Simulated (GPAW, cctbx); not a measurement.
# By hand: from a DFT structure factor to an extinction distance in MnSnI3

MnSnI3, Pm-3m (no. 221), a = 6.1197 Å, b = 6.1197 Å, c = 6.1197 Å, α = 90.00°, β = 90.00°, γ = 90.00°.

| atom | mult. | x | y | z |
| --- | --- | --- | --- | --- |
| I1 | 3 | 0 | 1/2 | 1/2 |
| Sn1 | 1 | 1/2 | 1/2 | 1/2 |
| Mn1 | 1 | 0 | 0 | 0 |

The structure was built from the perovskite structure type, with a starting volume within about 10 % of a database entry's, and then relaxed; it need not be the stable form.

A DFT run (GPAW, PBE, 450 eV, 3×3×3 k-points, Fermi–Dirac width 0.05 eV, spin-polarised) gives the static X-ray structure factor of 011 as 19.026 e for the conventional cell; superposed free atoms give 19.377 e. **Problem.** Find the Fourier component V of the crystal potential and the two-beam extinction distance at 120 kV in both cases.

## Step 1: Geometry

The cell volume is Ω = 229.19 Å³ and d(011) = 4.3273 Å, so g = 1/d = 0.2311 Å⁻¹.

## Step 2: The nuclei

Electrons feel nuclei as well as electrons, so the nuclear charges are summed with the same phases.

Phase sums Σ exp(2πi h·x), turned so that the total is real and positive: I -1.000, Sn +1.000, Mn +1.000. Then F_Z = 53 × (-1.000) + 50 × (+1.000) + 25 × (+1.000) = 22.00 e. The electron term has the same sign for this reflection.

## Step 3: Mott–Bethe

Poisson's equation, term by term, gives V = (e/4πε₀)(F_Z − F)/(πΩg²), with e/4πε₀ = 14.3996 V Å.

The prefactor is 14.3996 × 4.3273²/(π × 229.19) = 0.37449 V per electron. Free atoms: (22.00 − 19.377) × 0.37449 = 0.982 V. Crystal: (22.00 − 19.026) × 0.37449 = 1.114 V. F changes by -1.81 % and V by +13.4 %: the same 0.35 e is measured against F_Z − F = 2.6 e in place of F = 19.4 e.

## Step 4: Extinction distance

In the two-beam case ξ = 1/(λU) with U = 2γm₀eV/h², that is ξ = 150.41 V Å²/(γλV).

At 120 kV, λ = 0.03349 Å and γ = 1.2348. Free atoms: ξ = 3702 Å. Crystal: ξ = 3265 Å. The thickness fringes go as sin²(πt/ξ), so the two patterns slip by a quarter of a period when t|1/ξ₁ − 1/ξ₀| = 1/4, at t ≈ 692 nm. Thermal motion, absorption and many-beam coupling, left out here, change a real pattern.

## Step 5: Answer

V(011) is 1.11 V against 0.98 V, and ξ is 3265 against 3702 Å. Limits: static atoms, two beams; a ferromagnetic start is the only order tried, and the real ground state may be antiferromagnetic or insulating.

Run times and hardware (MnSnI3), on shared hosts:

| program | run | level | atoms | k-mesh | cutoff | hardware | wall time |
| --- | --- | --- | --- | --- | --- | --- | --- |
| GPAW | relaxation | PBE, spin-polarised | 5 | 3×3×3 | 570 eV | 4 MPI ranks of Intel Xeon at 2.80GHz (Skylake/Cascade Lake) | 28 s |
| GPAW | SCF and density | PBE, spin-polarised | 5 | 3×3×3 | 450 eV | 4 MPI ranks of Intel Xeon at 2.80GHz (Skylake/Cascade Lake) | 22 s |
| cctbx | structure factors | – | – | – | – | 1 thread of Intel Xeon at 2.80GHz (Skylake/Cascade Lake) | 0.3 s |

Each time is that of one step. Some steps read the files of earlier runs, which need not all be listed here.
